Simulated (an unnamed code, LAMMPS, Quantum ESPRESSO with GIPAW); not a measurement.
# From 11B NMR to local structure in B14K4O23

The model is a borate glass of 41 atoms, B14K4O23, relaxed by DFT. Its 11B parameters were calculated by GIPAW (PBE, shifts against BF3·OEt2), field gradients by PAW.

Simulated spectrum: 11B fast MAS, 16.4 T (224.1 MHz), central transition to second order, lines broadened by 1.8 ppm; rigid lattice, with dipolar and J couplings and satellite transitions left out.

δ (ppm), intensity and a bar:
```
     23.9       0.00 
     22.9       0.00 
     21.9       0.00 
     20.9       0.00 
     19.9       0.00 
     18.9       0.01 
     17.9       0.01 
     16.9       0.02 #
     15.9       0.07 ##
     14.9       0.16 #####
     13.9       0.26 ########
     12.8       0.44 #############
     11.8       0.66 ####################
     10.8       0.87 ##########################
      9.8       1.00 ##############################
      9.7       1.00 ##############################
      8.8       0.90 ###########################
      7.8       0.67 ####################
      6.8       0.47 ##############
      5.8       0.26 ########
      4.8       0.11 ###
      3.8       0.05 ##
      2.8       0.03 #
      1.8       0.02 #
      0.8       0.03 #
     -0.2       0.14 ####
     -1.2       0.50 ###############
     -1.7       0.59 ##################
     -2.2       0.54 ################
     -3.2       0.29 #########
     -4.2       0.07 ##
     -5.2       0.02 
     -6.2       0.01 
     -7.3       0.01 
     -8.3       0.00 
     -9.3       0.00 
    -10.3       0.00 
    -11.2       0.00
```

Well-separated maxima, weaker and overlapping ones left out (ppm: height): 9.7: 1.00, -1.7: 0.59.

```csv
line,δ_iso (ppm),span on the shift scale (ppm),|C_Q| (MHz),η_Q
1,16.6,31.4,2.66,0.29
2,15.7,30.5,2.64,0.36
3,13.9,28.7,2.39,0.33
4,13.5,18.4,2.37,0.08
5,13.1,80.1,2.09,1.00
6,13.0,26.3,2.44,0.40
7,12.1,39.3,2.18,0.42
8,12.0,5.5,2.47,0.02
9,11.0,38.8,2.30,0.29
10,10.7,7.1,2.43,0.18
11,10.3,23.3,2.36,0.23
12,-1.1,13.7,0.72,0.94
13,-1.4,17.4,0.75,0.36
14,-2.5,16.2,0.71,0.90
```

**Question.** What surrounds the B atoms behind each line?

In the model: B[3]: lines 1, 2, 3, 4, 5, 6, 7, 8, 9, 10, 11; B[4]: lines 12, 13, 14. The classes stand apart in shift or in quadrupolar coupling.

```csv
atom,surroundings,further,mean bond (Å),bridge angle (°),δ_iso (ppm)
B12,B[3],next 3 B,1.377,125,16.6
B2,B[3],next 3 B,1.381,131,15.7
B4,B[3],next 3 B,1.381,134,13.9
B13,B[3],next 3 B,1.371,129,13.5
B10,B[3],next 2 B,1.385,142,13.1
B11,B[3],next 3 B,1.378,135,13.0
B7,B[3],next 3 B,1.379,133,12.1
B14,B[3],next 3 B,1.380,137,12.0
B8,B[3],next 3 B,1.382,134,11.0
B9,B[3],next 3 B,1.370,140,10.7
B1,B[3],next 3 B,1.380,146,10.3
B3,B[4],next 4 B,1.491,135,-1.1
B6,B[4],next 4 B,1.489,133,-1.4
B5,B[4],next 4 B,1.492,144,-2.5
```

Higher coordination shields B: the mean shift drops by 15 ppm for each further neighbour. Planar BO3 has the far larger coupling (P_Q 2.5 against 0.8 MHz), which broadens its line and pulls it towards the narrow BO4 line, the more so the weaker the magnet. A cell this small, quenched at 100 K/ps, samples local units but gives no reliable shares of them. Strain and the lack of motion tend to raise the couplings of tetrahedral and modifier sites above measured ones. The response used a single k-point, (¼, ¼, ¼). In tests on three oxide cells of about 25 atoms that left errors of 1 to 3.5 ppm on Si and Al, under 1 ppm on B, Li and H and 5 to 12 ppm on O (r.m.s., against a shifted 2×2×2 mesh); other nuclei were not tested. Spans missed by up to 10 ppm on Si and Al and by tens of ppm on O, so none are given for anions. The reference line of 11B has a scatter of 0.19 ppm.

Measured cost of this study's runs, whether or not they are used above (PBE, K4B14O23, 41 atoms), on shared hosts:

| program | run | k-mesh | cutoff | hardware | wall time |
| --- | --- | --- | --- | --- | --- |
| unnamed code | SCF and fields at the nuclei | 2×2×2 | 420 eV | 4 threads of Arm Neoverse V1 | 23 s |

Each time is that of one step. Some steps read the files of earlier runs, which need not all be listed here.

[Logs are printed without paths, hosts, clocks, repeated set-up lines and the standing remarks that a program may print on its own settings, such as how far it seeks lower states.]

[Hosts, paths, dates, database ids (printed as entryN), source tags and the programs' standing remarks are cut or masked in the printed files.]

[Where a shifted k mesh is named, it is that of the shielding runs; field gradients and relaxations by the unnamed code can have run on the unshifted mesh.]

[This study's Quantum ESPRESSO runs used a patched development version (8.0dev).]
